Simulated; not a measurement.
# Simulated STM of Co monolayer on V(110), started antiferromagnetic, part 2 of 3

Wanted: filled- and empty-state images of Co monolayer on V(110), started antiferromagnetic.

Plane-wave DFT, PBE, built-in PAW (the session's first sound run).

So far. Step 2 (Relaxation): The work function of the upper face is 4.28 eV.

In doubt: warnings of the run leave room for a lower electronic state, so energies may not be the lowest and differences between runs may mislead.

## 3. Band densities for the images

This step: plane-wave DFT, PBE, built-in PAW; Tersoff-Hamann images.

In the Tersoff-Hamann model the current follows the density of the states between the Fermi level and the bias, at the tip's place. That density is a faint tail, so the mesh is dense, empty bands are added and converged tightly, and narrow windows give the spectrum.

File input.yaml:

```yaml
crystal:
  lattice:
    - [4.2709249584, 0.0, 0.0]
    - [0.0, 3.02, 0.0]
    - [0.0, 0.0, 25.3157421248]
  atoms:
    - { symbol: V, position: [0.0, 0.0, 0.3357594637] }
    - { symbol: V, position: [0.5, 0.5, 0.3357594637] }
    - { symbol: V, position: [0.0, 0.5, 0.4201126093] }
    - { symbol: V, position: [0.5, 0.0, 0.4201126093] }
    - { symbol: V, position: [0.0, 0.0, 0.5018947262] }
    - { symbol: V, position: [0.5, 0.5, 0.5018946363] }
    - { symbol: V, position: [0.0, 0.5, 0.5855030447] }
    - { symbol: V, position: [0.5, 0.0, 0.585502968] }
    - { symbol: Co, position: [0.0, 0.0, 0.6556989436], spin: 3.0 }
    - { symbol: Co, position: [0.5, 0.5, 0.6556988565], spin: -3.0 }
magnetization:
  spin_polarized: true
kpoints:
  mp_grid: { grid: [14, 20, 1] }
hamiltonian:
  xc: pbe
scf:
  occupations: { method: fermi_dirac, width: 0.05 }
  convergence: { dr2_threshold: 1.0e-09 }
  n_extra_bands: 22
efield:
  axis: 3
  dipole_correction: true
  ramp_position: 0.97
  ramp_width: 0.06
output:
  band_densities:
    - { e_range: [-0.1, 0] }
    - { e_range: [-0.5, 0] }
    - { e_range: [-1.0, 0] }
    - { e_range: [0, 0.1] }
    - { e_range: [0, 0.5] }
    - { e_range: [0, 1.0] }
    - { e_range: [-2.0, -1.8] }
    - { e_range: [-1.8, -1.6] }
    - { e_range: [-1.6, -1.4] }
    - { e_range: [-1.4, -1.2] }
    - { e_range: [-1.2, -1.0] }
    - { e_range: [-1.0, -0.8] }
    - { e_range: [-0.8, -0.6] }
    - { e_range: [-0.6, -0.4] }
    - { e_range: [-0.4, -0.2] }
    - { e_range: [-0.2, 0.0] }
    - { e_range: [0.0, 0.2] }
    - { e_range: [0.2, 0.4] }
    - { e_range: [0.4, 0.6] }
    - { e_range: [0.6, 0.8] }
    - { e_range: [0.8, 1.0] }
    - { e_range: [1.0, 1.2] }
    - { e_range: [1.2, 1.4] }
    - { e_range: [1.4, 1.6] }
    - { e_range: [1.6, 1.8] }
    - { e_range: [1.8, 2.0] }
  band_residual_tolerance: 0.0001
  dos: { projected: true, e_range: [-5, 4] }
  write_potential: true
  write_density: true
  volumetric_format: npy
```

Started as:

```
$ dft run input.yaml --threads 4 --pin off --max-ram 6144MiB --backend cpu --events-out ev --progress --plain --runs-dir out
```

Numbers of over 12 decimals in the logs are rounded to 6 here.

The program printed:

```text
[...]
Crystal: 10 atoms, lattice volume = 326.527 Å³
Basis set: ecut = 420 eV, 6301 PW (Γ)
Bands: 91, of which v1, the nominal top of the filled ones, is band 69 counted from 1 (68 counted from 0)
Symmetry: 4 space group operations
k-points: 88 of 280
[...]
Starting moments: Σ|m| = 6 μB on 2 of 10 sites
[...]
SCF iter   1: F=—  HF=-33557.952934 eV  |F-HF|=—  |Δ(HF+E_count)|=         —  Δρ=4.90e-2 (↑4.90e-2 ↓4.90e-2)  dr2=2.17e2  dr2_m=1.65e0  M=-0.000 μB ∫|m|=4.830 μB  β_m=0.30  ethr=3.10e-3  p=0.000 e·Å  D=1.94e-6 V/Å  ΔV_dip=-0.00 eV  dr2_dipole=2.14e0  V_vac-E_F(+/−)=9.08/9.08 eV  ⟨swp⟩=8.3  Hψ=72112  notcnv=0  defer=31
[...]
SCF iter  28: F=-33547.917313 eV  HF=-33547.917313 eV  |F-HF|=3.64e-10  |Δ(HF+E_count)|=  1.46e-10  Δρ=1.30e-7 (↑1.30e-7 ↓1.19e-7)  dr2=1.85e-10  dr2_m=1.63e-11  M=-0.000 μB ∫|m|=2.835 μB  ethr=1.00e-12  p=0.039 e·Å  D=2.16e-2 V/Å  ΔV_dip=-0.55 eV  dr2_dipole=4.01e-11  V_vac-E_F(+/−)=4.27/4.82 eV  ⟨swp⟩=13.7  Hψ=71011  notcnv=0
SCF 1 converged in 28 iterations: F = -33547.917313 eV  dr2 = 1.85e-10
[...]
SCF iter   1: F=—  HF=-33547.917313 eV  |F-HF|=—  |Δ(HF+E_count)|=         —  Δρ=1.25e-7 (↑1.25e-7 ↓1.10e-7)  dr2=1.71e-10  dr2_m=1.49e-11  M=-0.000 μB ∫|m|=2.835 μB  ethr=1.00e-12  p=0.039 e·Å  D=2.16e-2 V/Å  ΔV_dip=-0.55 eV  dr2_dipole=3.84e-11  V_vac-E_F(+/−)=4.27/4.82 eV  ⟨swp⟩=1.7  Hψ=63641  notcnv=0
efield: sawtooth ramp at fractional position 0.9700 (kept from the solve that this one continues, or follows in the run), width 0.0600; the density the first Hamiltonian is built on has a dipole p = 0.039 e·Å; the dipole correction subtracts the counter field D = 2.16e-2 V/Å, which shifts the + side's vacuum level by -0.55 eV against the − side's; the planar-averaged density in the ramp window peaks in size at 1.2e-5 e/Å³
[...]
SCF iter   2: F=—  HF=-33547.917313 eV  |F-HF|=—  |Δ(HF+E_count)|=   1.93e-8  Δρ=6.84e-6 (↑6.84e-6 ↓4.25e-6)  dr2=3.19e-6  dr2_m=1.43e-8  M=-0.000 μB ∫|m|=2.835 μB  β_m=0.30  ethr=1.00e-12  p=0.039 e·Å  D=2.16e-2 V/Å  ΔV_dip=-0.55 eV  dr2_dipole=1.46e-6  V_vac-E_F(+/−)=4.27/4.82 eV  ⟨swp⟩=1.4  Hψ=58408  notcnv=0
[...]
SCF iter   4: F=—  HF=-33547.917313 eV  |F-HF|=—  |Δ(HF+E_count)|=   9.34e-8  Δρ=1.24e-6 (↑4.91e-7 ↓1.24e-6)  dr2=9.49e-9  dr2_m=7.86e-10  M=-0.000 μB ∫|m|=2.835 μB  β_m=0.57  ethr=1.00e-12  p=0.039 e·Å  D=2.16e-2 V/Å  ΔV_dip=-0.55 eV  dr2_dipole=1.22e-9  V_vac-E_F(+/−)=4.27/4.82 eV  ⟨swp⟩=1.4  Hψ=46130  notcnv=0
[...]
NSCF: frozen V_eff on 40 k-points
[...]
SCF converged after 28 iterations
Magnetization: -0.0000 μB (69.0000 up, 69.0000 down)
Absolute magnetization: 2.8343 μB (∫|ρ↑−ρ↓|, with the PAW one-centre terms)
[...]
Per-site moments (μB) at R_I (Å): [(-0.064119, 1.078851), (0.064119, 1.078851), (0.028320, 1.057043), (-0.028320, 1.057042), (-0.029426, 1.057043), (0.029426, 1.057042), (-0.178763, 0.961934), (0.178761, 0.961934), (0.963514, 0.961934), (-0.963512, 0.961934)]
Free energy (F): -33547.917313 eV
[...]
Internal energy: -33547.783251 eV  (E = F + TS)
E sigma→0 (E₀):  -33547.850282 eV
Entropy (-TS):   -0.134063 eV (-13.406 meV/atom)
Fermi energy:    4.111204 eV
Dipole field:    D = 0.021634 V/Å  (p = 0.039039 e·Å, saw-weighted, corrected)
Work function:   Φ+ = 4.2710 eV   Φ− = 4.8187 eV
[...]
--- Band table (eV; the first three rows and the last of 176) ---
  k-point 0 ↑: bands = [... 65 lower, 4.0584, 4.3202, 4.3850, 4.4725, 4.5136, 4.5196, 4.7180, 4.9005, ... 18 higher]
  k-point 1 ↑: bands = [... 65 lower, 4.0419, 4.2991, 4.3292, 4.4175, 4.4209, 4.4968, 4.7118, 4.9350, ... 18 higher]
  k-point 2 ↑: bands = [... 65 lower, 3.9747, 4.1671, 4.1846, 4.3205, 4.3425, 4.4538, 4.6132, 4.9446, ... 18 higher]
  k-point 87 ↓: bands = [... 65 lower, 3.9275, 4.1619, 4.2283, 4.2827, 4.3274, 4.6882, 4.7116, 5.5870, ... 18 higher]
--- Band densities, each state counted as filled ---
  window                                       electrons  max residual (eV)  cut levels
  e_range: [-0.1, 0]                 0.717857 + 0.717857             3.6e-6           0
  e_range: [-0.5, 0]                 4.735714 + 4.735714             3.6e-6           0
  e_range: [-1, 0]                   9.678571 + 9.678571             3.6e-6           0
  e_range: [0, 0.1]                  0.842857 + 0.842857             5.3e-6           0
  e_range: [0, 0.5]                  3.485714 + 3.485714             2.1e-5           0
  e_range: [0, 1]                    5.807143 + 5.807143             5.0e-5           0
  e_range: [-2, -1.8]                1.332143 + 1.332143             3.1e-6           0
  e_range: [-1.8, -1.6]              1.460714 + 1.460714             3.1e-6           0
  e_range: [-1.6, -1.4]              1.560714 + 1.560714             3.1e-6           0
  e_range: [-1.4, -1.2]              1.628571 + 1.628571             3.1e-6           0
  e_range: [-1.2, -1]                1.878571 + 1.878571             3.1e-6           0
  e_range: [-1, -0.8]                2.182143 + 2.182143             3.1e-6           0
  e_range: [-0.8, -0.6]              1.871429 + 1.871429             3.1e-6           0
  e_range: [-0.6, -0.4]              1.835714 + 1.835714             3.1e-6           0
  e_range: [-0.4, -0.2]              2.103571 + 2.103571             3.1e-6           0
  e_range: [-0.2, 0]                 1.685714 + 1.685714             3.6e-6           0
  e_range: [0, 0.2]                  1.678571 + 1.678571             1.1e-5           0
  e_range: [0.2, 0.4]                1.332143 + 1.332143             1.2e-5           0
  e_range: [0.4, 0.6]                0.925000 + 0.925000             4.5e-5           0
  e_range: [0.6, 0.8]                0.957143 + 0.957143             4.7e-5           0
  e_range: [0.8, 1]                  0.914286 + 0.914286             5.0e-5           0
  e_range: [1, 1.2]                  1.153571 + 1.153571             2.8e-5           0
  e_range: [1.2, 1.4]                1.225000 + 1.225000             4.9e-5           0
  e_range: [1.4, 1.6]                1.139286 + 1.139286             4.8e-5           0
  e_range: [1.6, 1.8]                1.371429 + 1.371429             4.7e-5           0
  e_range: [1.8, 2]                  2.032143 + 2.032143             4.3e-5           0
```

Run time: 22 min. Hardware: 4 threads of Arm Neoverse N1, shared host; peak memory 5 GiB; 86 min of CPU time.

Reading the cycles: dr2 is the Hartree energy of the density residual (eV), the measure of convergence; HF is the Harris–Foulkes estimate of the energy, which meets the free energy F at convergence.

This step gave:

| Quantity | Value |
| --- | --- |
| energy at zero smearing | -33547.8503 eV |
| work function, upper face | 4.271 eV |
| work function, lower face | 4.819 eV |
| dipole along the normal | 0.03904 e·Å |
| decay constant at -0.1 V | 1.119 Å⁻¹ |
| decay constant at -0.5 V | 1.163 Å⁻¹ |
| decay constant at -1 V | 1.188 Å⁻¹ |
| decay constant at +0.1 V | 1.160 Å⁻¹ |
| decay constant at +0.5 V | 1.051 Å⁻¹ |
| decay constant at +1 V | 1.030 Å⁻¹ |
| step between the vacuum levels | -0.5477 eV |

Tip height over the top atom over a1 and a2. Constant current at the density 4.124e-05 e/Å^3, sample bias +0.1 V, tip polarisation 0.4 along the up spin.

Ten even steps from '_' (2.961 Å) to '@' (3.038 Å):
```
@@@@@@%%####**++==::::..______________..::::==++**####%%@@@@
@@@@%%%%##**++====--::......______......::--====++**##%%%%@@
%%%%%%####**++====--::::..............::::--====++**####%%%%
%%%%####****++====----::::::::::::::::::----====++****####%%
####******++++======----------------------======++++******##
****++++++++======================================++++++++**
++++++==============++++++++++++++++++++++==============++++
==================++++++**************++++++================
------------======++****##############****++======----------
::::::::::----==++++**####%%%%%%%%%%####**++++==----::::::::
::::::::::----==++++**####%%%%%%%%%%####**++++==----::::::::
....::::::----==++++**##%%%%%%%%%%%%%%##**++++==----::::::..
::::::::::----==++++**####%%%%%%%%%%####**++++==----::::::::
::::::::::----==++++**####%%%%%%%%%%####**++++==----::::::::
------------======++****##############****++======----------
==================++++++**************++++++================
++++++==============++++++++++++++++++++++==============++++
****++++++++======================================++++++++**
####******++++======----------------------======++++******##
%%%%####****++====----::::::::::::::::::----====++****####%%
%%%%%%####**++====--::::..............::::--====++**####%%%%
@@@@%%%%##**++====--::......______......::--====++**##%%%%@@
@@@@@@%%####**++==::::..______________..::::==++**####%%@@@@
@@@@@@%%%%##**++==::::..______________..::::==++**##%%%%@@@@
```
Columns: a1 from 0 to 0.967; rows upwards: a2 from 0 to 0.958.

Tip height over the top atom over a1 and a2. Constant current at the density 9.127e-04 e/Å^3, sample bias +1 V.

Values in Å, 12 rows by 16 columns, each cell a mean:
```
3.022 3.018 3.012 3.004 2.996 2.989 2.985 2.983 2.982 2.983 2.987 2.992 2.999 3.008 3.015 3.020
3.015 3.012 3.008 3.001 2.996 2.992 2.990 2.989 2.989 2.990 2.991 2.994 2.998 3.004 3.010 3.014
3.005 3.004 3.001 2.998 2.997 2.997 2.998 3.000 3.000 2.999 2.998 2.997 2.998 2.999 3.003 3.005
2.994 2.994 2.994 2.995 2.998 3.002 3.006 3.010 3.011 3.008 3.004 3.000 2.997 2.995 2.994 2.995
2.985 2.986 2.988 2.993 2.999 3.006 3.013 3.018 3.019 3.016 3.010 3.003 2.996 2.991 2.987 2.986
2.981 2.982 2.986 2.991 3.000 3.008 3.016 3.022 3.023 3.019 3.013 3.004 2.996 2.988 2.984 2.981
2.982 2.983 2.987 2.992 2.999 3.008 3.015 3.020 3.022 3.018 3.012 3.004 2.996 2.989 2.985 2.983
2.990 2.990 2.991 2.994 2.998 3.004 3.010 3.014 3.015 3.012 3.008 3.001 2.996 2.992 2.990 2.989
3.000 2.999 2.998 2.997 2.998 2.999 3.003 3.005 3.005 3.004 3.001 2.998 2.997 2.997 2.998 2.999
3.010 3.008 3.004 3.000 2.997 2.995 2.994 2.995 2.995 2.994 2.994 2.995 2.998 3.002 3.006 3.010
3.019 3.016 3.010 3.003 2.996 2.991 2.987 2.986 2.985 2.986 2.988 2.993 2.999 3.006 3.013 3.018
3.023 3.019 3.013 3.004 2.996 2.988 2.984 2.981 2.981 2.982 2.986 2.991 3.000 3.008 3.016 3.022
```
Columns: a1 from 0 to 0.967; rows upwards: a2 from 0 to 0.958.

Tip height over the top atom over a1 and a2. Constant current at the density 3.939e-05 e/Å^3, sample bias -0.1 V.

Ten even steps from '0' (2.976 Å) to '9' (3.039 Å):
```
999865421000000000000012456899
998765321100000000000112356789
887664321111111111111112346678
776654321111222222211112345667
665543222222333333322222234556
554433222233445554433222233445
333322222234556665543222222333
222211112345667776654321111222
111111112346678887664321111111
000000112356789998765321100000
000000012456899999865421000000
000000012456899999865421000000
000000012456899999865421000000
000000112356789998765321100000
111111112346678887664321111111
222211112345667776654321111222
333322222234556665543222222333
554433222233445554433222233445
665543222222333333322222234556
776654321111222222211112345667
887664321111111111111112346678
998765321100000000000112356789
999865421000000000000012456899
999865421000000000000012456899
```
Columns: a1 from 0 to 0.967; rows upwards: a2 from 0 to 0.958.

Tip height over the top atom over a1 and a2. Constant current at the density 1.923e-06 e/Å^3, sample bias -1 V, tip polarisation 0.4 along the up spin.

Ten even steps from '0' (4.963 Å) to '9' (5.032 Å):
```
999987765432110001123456778999
999987765432110001123456778999
999987665432110001123456678999
999987665432110001123456678999
999987654432100000123445678999
999887654332100000123345678899
999887654322100000122345678899
999887654322100000122345678899
999887654321100000112345678899
999887654321100000112345678899
999887654321100000112345678899
999887654321100000112345678899
999887654321100000112345678899
999887654321100000112345678899
999887654321100000112345678899
999887654322100000122345678899
999887654322100000122345678899
999887654332100000123345678899
999987654432100000123445678999
999987665432110001123456678999
999987665432110001123456678999
999987765432110001123456778999
999987765432110001123456778999
999987765432110001123456778999
```
Columns: a1 from 0 to 0.967; rows upwards: a2 from 0 to 0.958.

Density over a1 and a2. Constant height 5 Å over the top atom, sample bias -0.5 V.

Ten even steps from '_' (1.35 × 1e-6 e/Å³) to '@' (1.36 × 1e-6 e/Å³):
```
@@@@@@@@%%%%##**++==--::....______....::--==++**##%%%%@@@@@@
@@@@@@@@%%####**++====--::..........::--====++**####%%@@@@@@
@@@@@@%%%%##****++++====----::::::----====++++****##%%%%@@@@
%%%%%%%%####****++++++==================++++++****####%%%%%%
%%%%######******++++++++++++++++++++++++++++++******######%%
**************++++**************************++++************
++++++++++++++++******######%%%%%%######******++++++++++++++
==========++++++****####%%%%%%%%%%%%%%####****++++++========
::::::--====++++****##%%%%@@@@@@@@@@%%%%##****++++====--::::
......::--====++**####%%@@@@@@@@@@@@@@%%####**++====--::....
____....::--==++**##%%%%@@@@@@@@@@@@@@%%%%##**++==--::....__
______..::--==++**##%%%%@@@@@@@@@@@@@@%%%%##**++==--::..____
____....::--==++**##%%%%@@@@@@@@@@@@@@%%%%##**++==--::....__
......::--====++**####%%@@@@@@@@@@@@@@%%####**++====--::....
::::::--====++++****##%%%%@@@@@@@@@@%%%%##****++++====--::::
==========++++++****####%%%%%%%%%%%%%%####****++++++========
++++++++++++++++******######%%%%%%######******++++++++++++++
**************++++**************************++++************
%%%%######******++++++++++++++++++++++++++++++******######%%
%%%%%%%%####****++++++==================++++++****####%%%%%%
@@@@@@%%%%##****++++====----::::::----====++++****##%%%%@@@@
@@@@@@@@%%####**++====--::..........::--====++**####%%@@@@@@
@@@@@@@@%%%%##**++==--::....______....::--==++**##%%%%@@@@@@
@@@@@@@@%%%%##**++==--::..__________..::--==++**##%%%%@@@@@@
```
Columns: a1 from 0 to 0.967; rows upwards: a2 from 0 to 0.958.

The local density of states 4 A over the top atom by energy, zero at the Fermi level; values in e/(Å³ eV):

| energy (eV) | mean over the cell | over the first top atom | over the second top atom | over Co (atom 9) | over V (atom 7) |
| --- | --- | --- | --- | --- | --- |
| -1.90 | 1.2e-5 | 1.1e-5 | 1.1e-5 | 1.1e-5 | 1.3e-5 |
| -1.70 | 3.2e-5 | 3.1e-5 | 3.1e-5 | 3.1e-5 | 3.2e-5 |
| -1.50 | 4.3e-5 | 4.3e-5 | 4.3e-5 | 4.3e-5 | 4.3e-5 |
| -1.30 | 3.1e-5 | 3.1e-5 | 3.1e-5 | 3.1e-5 | 3.1e-5 |
| -1.10 | 2.4e-5 | 2.5e-5 | 2.5e-5 | 2.5e-5 | 2.4e-5 |
| -0.90 | 1.5e-5 | 1.5e-5 | 1.5e-5 | 1.5e-5 | 1.5e-5 |
| -0.70 | 1.3e-5 | 1.2e-5 | 1.2e-5 | 1.2e-5 | 1.3e-5 |
| -0.50 | 1.2e-5 | 1.2e-5 | 1.2e-5 | 1.2e-5 | 1.2e-5 |
| -0.30 | 2.0e-5 | 2.0e-5 | 2.0e-5 | 2.0e-5 | 2.0e-5 |
| -0.10 | 4.4e-5 | 4.5e-5 | 4.5e-5 | 4.5e-5 | 4.3e-5 |
| -0.05 | 4.3e-5 | 4.4e-5 | 4.4e-5 | 4.4e-5 | 4.2e-5 |
| 0.05 | 4.1e-5 | 4.2e-5 | 4.2e-5 | 4.2e-5 | 4.1e-5 |
| 0.10 | 3.9e-5 | 4.0e-5 | 4.0e-5 | 4.0e-5 | 3.8e-5 |
| 0.30 | 9.7e-5 | 9.8e-5 | 9.8e-5 | 9.8e-5 | 9.6e-5 |
| 0.50 | 1.1e-4 | 1.1e-4 | 1.1e-4 | 1.1e-4 | 1.1e-4 |
| 0.70 | 2.1e-4 | 2.2e-4 | 2.2e-4 | 2.2e-4 | 2.1e-4 |
| 0.90 | 1.5e-4 | 1.5e-4 | 1.5e-4 | 1.5e-4 | 1.5e-4 |
| 1.10 | 2.4e-4 | 2.4e-4 | 2.4e-4 | 2.4e-4 | 2.4e-4 |
| 1.30 | 2.7e-4 | 2.8e-4 | 2.8e-4 | 2.8e-4 | 2.7e-4 |
| 1.50 | 1.5e-4 | 1.5e-4 | 1.5e-4 | 1.5e-4 | 1.5e-4 |
| 1.70 | 1.5e-4 | 1.5e-4 | 1.5e-4 | 1.5e-4 | 1.4e-4 |
| 1.90 | 1.8e-4 | 1.8e-4 | 1.8e-4 | 1.8e-4 | 1.8e-4 |

(Continued in part 3 of 3.)

[Logs are printed without paths, hosts, clocks, repeated set-up lines and the standing remarks that a program may print on its own settings, such as how far it seeks lower states.]

[Hosts, paths, dates, database ids (printed as entryN), source tags and the programs' standing remarks are cut or masked in the printed files.]
